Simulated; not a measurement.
# ZrB2/GaN/TaC: conductance for both polarities, part 6 of 6

Aim: does the conductance of ZrB2/GaN/TaC change when the barrier's polarity is reversed? The lower electrode is ZrB2 AlB2(0001), the upper one TaC rock salt(111); the barrier is GaN zinc blende(111) (whole bilayers). In the first transport cell, after relaxation, the nearest pair of electrode and barrier is Zr–N at 2.52 Å, at a slant, at the lower face and C–Ga at 2.50 Å, at a slant, at the upper one. All share a net of side 3.217 Å, which strains the lower electrode by +1.2 %, the upper one by +1.6 % and the barrier by +0.0 %, against typed lattice constants near PBE's. The first steps treat the bulk electrodes alone.

PBE DFT, plane waves, PAW files (the session's first sound run).

So far, transmission at the Fermi level (a spin, zone mean): step 5 (the open system: T(E), polarity N face on the lower electrode, gap between the …) 0.0318; step 6 (conductance on a fine mesh, polarity N face on the lower electrode, gap between …) 0.0184; step 8 (the open system: T(E), polarity Ga face on the lower electrode, gap between the …) 0.0193; step 9 (conductance on a fine mesh, polarity Ga face on the lower electrode, gap …) 0.0132.

## (11) A check of the settings

This step: PBE DFT, plane waves, PAW files; ballistic transmission by layer matching between semi-infinite leads; changed: output.transmission.leads = null.

System of this step: ZrB2/GaN/TaC. The cell holds 45 atoms: 8 Zr, 14 B, 4 N, 4 Ga, 8 C and 7 Ta. Cell: a = 3.217 Å, b = 3.217 Å, c = 68.390 Å, α = 90.0°, β = 90.0°, γ = 120.0°. Regions: left electrode, 22 atoms (8 Zr and 14 B); barrier, 8 atoms (4 N and 4 Ga); right electrode, 15 atoms (8 C and 7 Ta). Vacuum lies along c.

This run repeats an earlier one, its twin (the spectrum run, 8 atomic planes between the electrodes, N face on the lower electrode), with one setting changed (output.transmission.leads; files written aside). It is meant to test whether the program finds a usable lead, or takes the one named. The program's own search names more than two crystals here; the numbers shown are those of the junction that transmits most. Where the input is shown as a difference, that is against the step before, not the twin.

File input.yaml:

```yaml
crystal:
  lattice:
    - [3.217, 0.0, 0.0]
    - [-1.6085, 2.786003724, 0.0]
    - [0.0, 0.0, 68.3904200987]
  atoms:
    - { symbol: Zr, position: [0.0, 0.0, 0.1023535166] }
    - { symbol: B, position: [0.33333333, 0.66666667, 0.1280557672] }
    - { symbol: B, position: [0.66666667, 0.33333333, 0.1280557672] }
    - { symbol: Zr, position: [0.0, 0.0, 0.1537580178] }
    - { symbol: B, position: [0.33333333, 0.66666667, 0.1794602684] }
    - { symbol: B, position: [0.66666667, 0.33333333, 0.1794602684] }
    - { symbol: Zr, position: [0.0, 0.0, 0.205162519] }
    - { symbol: B, position: [0.33333333, 0.66666667, 0.2308647696] }
    - { symbol: B, position: [0.66666667, 0.33333333, 0.2308647696] }
    - { symbol: Zr, position: [0.0, 0.0, 0.2565670202] }
    - { symbol: B, position: [0.33333333, 0.66666667, 0.2822692708] }
    - { symbol: B, position: [0.66666667, 0.33333333, 0.2822692708] }
    - { symbol: Zr, position: [0.0, 0.0, 0.3079715214] }
    - { symbol: B, position: [0.33333333, 0.66666667, 0.333673772] }
    - { symbol: B, position: [0.66666667, 0.33333333, 0.333673772] }
    - { symbol: Zr, position: [0.0, 0.0, 0.3593760226] }
    - { symbol: B, position: [0.33333333, 0.66666667, 0.3850782732] }
    - { symbol: B, position: [0.66666667, 0.33333333, 0.3850782732] }
    - { symbol: Zr, position: [0.0, 0.0, 0.4107805238] }
    - { symbol: B, position: [0.33333333, 0.66666667, 0.4364827744] }
    - { symbol: B, position: [0.66666667, 0.33333333, 0.4364827744] }
    - { symbol: Zr, position: [0.0, 0.0, 0.4612309079] }
    - { symbol: "N", position: [0.33333333, 0.66666667, 0.4861511674] }
    - { symbol: Ga, position: [0.66666667, 0.33333333, 0.4980186484] }
    - { symbol: "N", position: [0.66666667, 0.33333333, 0.5260309141] }
    - { symbol: Ga, position: [0.0, 0.0, 0.5365504779] }
    - { symbol: "N", position: [0.0, 0.0, 0.5645621208] }
    - { symbol: Ga, position: [0.33333333, 0.66666667, 0.5751280192] }
    - { symbol: "N", position: [0.33333333, 0.66666667, 0.6031704184] }
    - { symbol: Ga, position: [0.66666667, 0.33333333, 0.6145648167] }
    - { symbol: C, position: [0.0, 0.0, 0.6390234077] }
    - { symbol: Ta, position: [0.33333333, 0.66666667, 0.65486947] }
    - { symbol: C, position: [0.66666667, 0.33333333, 0.6735446248] }
    - { symbol: Ta, position: [0.0, 0.0, 0.6922197797] }
    - { symbol: C, position: [0.33333333, 0.66666667, 0.7108949346] }
    - { symbol: Ta, position: [0.66666667, 0.33333333, 0.7295700895] }
    - { symbol: C, position: [0.0, 0.0, 0.7482452444] }
    - { symbol: Ta, position: [0.33333333, 0.66666667, 0.7669203992] }
    - { symbol: C, position: [0.66666667, 0.33333333, 0.7855955541] }
    - { symbol: Ta, position: [0.0, 0.0, 0.804270709] }
    - { symbol: C, position: [0.33333333, 0.66666667, 0.8229458639] }
    - { symbol: Ta, position: [0.66666667, 0.33333333, 0.8416210187] }
    - { symbol: C, position: [0.0, 0.0, 0.8602961736] }
    - { symbol: Ta, position: [0.33333333, 0.66666667, 0.8789713285] }
    - { symbol: C, position: [0.66666667, 0.33333333, 0.8976464834] }
kpoints:
  mp_grid: { grid: [12, 12, 1] }
scf:
  occupations: { method: fermi_dirac, width: 0.1 }
  max_iter: 150
hamiltonian:
  xc: pbe
output:
  transmission: { kmesh: [12, 12], e_range: [-2, 3], de: 0.1 }
  dos: { projected: true, e_range: [-6, 5], de: 0.05 }
  write_potential: true
  write_density: true
  volumetric_format: npy
```

Launch:

```
$ dft run input.yaml --threads 4 --pin off --max-ram 12288MiB --backend cpu --events-out ev --progress --plain --runs-dir out
```

Numbers of over 12 decimals in the logs are rounded to 6 here.

Output:

```text
[...]
Crystal: 45 atoms, lattice volume = 612.954 Å³
Basis set: ecut = 420 eV, 12229 PW (Γ)
Bands: 212, of which v1, the nominal top of the filled ones, is band 167 counted from 1 (166 counted from 0)
Symmetry: 6 space group operations
[...]
k-points: 19 of 144 (time reversal used)
[...]
SCF iter   1: F=—  HF=-123882.223459 eV  |F-HF|=—  |Δ(HF+E_count)|=         —  Δρ=1.20e-2  dr2=8.07e1  ethr=1.77e-3  ⟨swp⟩=7.1  Hψ=18205  notcnv=0  defer=92
[...]
SCF iter  11: F=-123881.633975 eV  HF=-123881.633975 eV  |F-HF|=4.12e-8  |Δ(HF+E_count)|=   1.09e-8  Δρ=1.73e-6  dr2=6.79e-8  ethr=3.00e-11  ⟨swp⟩=16.7  Hψ=15668  notcnv=0
SCF 1 converged in 11 iterations: F = -123881.633975 eV  dr2 = 6.79e-8
[...]
transmission: 298 of 2964 steps passed
transmission: 594 of 2964 steps passed
[...]
transmission: 2964 of 2964 steps passed
[...]
SCF converged after 11 iterations
Free energy (F): -123881.633975 eV
[...]
Internal energy: -123881.287095 eV  (E = F + TS)
E sigma→0 (E₀):  -123881.460535 eV
Entropy (-TS):   -0.346880 eV (-7.708 meV/atom)
Fermi energy:    11.919339 eV
[...]
--- Band table (eV; the first three rows and the last of 19) ---
  k-point 0: bands = [... 163 lower, 11.8239, 11.9609, 11.9609, 12.0606, 12.0606, 12.1106, 12.1500, 12.1500, ... 41 higher]
  k-point 1: bands = [... 163 lower, 11.8638, 11.9457, 12.0439, 12.0856, 12.1145, 12.2465, 12.2866, 12.4098, ... 41 higher]
  k-point 2: bands = [... 163 lower, 11.2467, 11.2628, 11.5944, 11.6537, 11.8462, 12.2290, 12.2379, 12.3998, ... 41 higher]
  k-point 18: bands = [... 163 lower, 11.9872, 11.9872, 12.1675, 12.5829, 12.5908, 12.5941, 13.1073, 13.1403, ... 41 higher]
--- Transmission ---
  basis      : 85 plane waves across, 108 finite elements along
  points     : 19, standing for a mesh of 12 x 12
[...]
channels       : 3.402778e-1 a spin
[...]
slowest decay  : 0.0942 /Å at (0.2500, 0.1667)
  crystal 1  : N1Ga1, at the sites [25, 27], period 2.6380 Å, over 7.91 Å; its Hamiltonian steps by up to 859.2 meV: too much for a lead, lay more layers or, if its atoms are ordered, name the step of that order
[...]
channels       : 6.944444e-3 a spin
[...]
slowest decay  : 0.1825 /Å at (0.0833, 0.0000)
[...]
channels       : 1.291667e0 a spin
[...]
slowest decay  : 0.2380 /Å at (0.3333, 0.3333)
  junction   : crystal 0 to crystal 1, 19.12 to 37.29 Å
    transmission   : 2.327362e-4 a spin
[...]
junction   : crystal 0 to crystal 2, 19.12 to 52.56 Å
    transmission   : 3.177996e-2 a spin
[...]
junction   : crystal 1 to crystal 2, 39.93 to 52.56 Å
    transmission   : 1.790108e-3 a spin
[...]
junction   : crystal 0 to crystal 0, 19.12 to 84.00 Å
    transmission   : 8.291230e-13 a spin
[...]
junction   : crystal 1 to crystal 0, 39.93 to 84.00 Å
    transmission   : 6.425380e-13 a spin
[...]
junction   : crystal 2 to crystal 0, 55.11 to 84.00 Å
    transmission   : 7.595417e-12 a spin
[...]
junction   : crystal 1 to crystal 1, 39.93 to 105.68 Å
    transmission   : 6.945987e-15 a spin
[...]
junction   : crystal 2 to crystal 1, 55.11 to 105.68 Å
    transmission   : 7.032342e-14 a spin
[...]
junction   : crystal 2 to crystal 2, 55.11 to 120.95 Å
    transmission   : 1.660474e-12 a spin
[...]
```

The job ended after 4.5 min (4 threads of Arm Neoverse V2, shared host; peak memory 4.5 GiB; 17 min of CPU time).

This number moved little. The transmission at the Fermi level, both spins, is 0.0636 against 0.0637 in the twin: no change within 1 %, at 1.3 times the CPU time.

The two runs compared:

```csv
quantity,this run,sound run,difference
"transmission at the Fermi level (a spin, zone mean)",0.031780,0.031846,-6.6e-5
```

## (12) What came out

| Quantity | Value |
| --- | --- |
| conductance, N face on the lower electrode | 1.1e13 S/m² |
| conductance, Ga face on the lower electrode | 1.3e13 S/m² |

The two polarities differ in conductance by a factor of 1.2, which is small. The polarity here is that of growth: the two cells are two junctions, and whether a field could switch one into the other isn't tested. In the second cell the nearest pairs are Zr–Ga at 2.94 Å, at a slant, and C–Ga at 3.09 Å, along the normal, too long for a bond, so the ratio mixes polarity with an open interface. The distance between the electrodes differs too: it is 12.16 against 13.35 Å. The program's largest error estimate on these conductances is 110 %, from the leads' potential steps, in the run that gave 1.3e13 S/m², so that value may be off by a large factor, and what is derived from it shares the doubt. In 2 of these 2 runs a lead's potential steps by more than 25 meV, which the program flags as too much. No spin-orbit coupling, phonons, disorder or image charges enter; the interfaces are ordered, one cell wide and lattice-matched by strain. Semilocal gaps are too small, which can bring a band edge of the barrier nearer to the Fermi level than it is.

[Logs are printed without paths, hosts, clocks, repeated set-up lines and the standing remarks that a program may print on its own settings, such as how far it seeks lower states.]

[Hosts, paths, dates, database ids (printed as entryN), source tags and the programs' standing remarks are cut or masked in the printed files.]
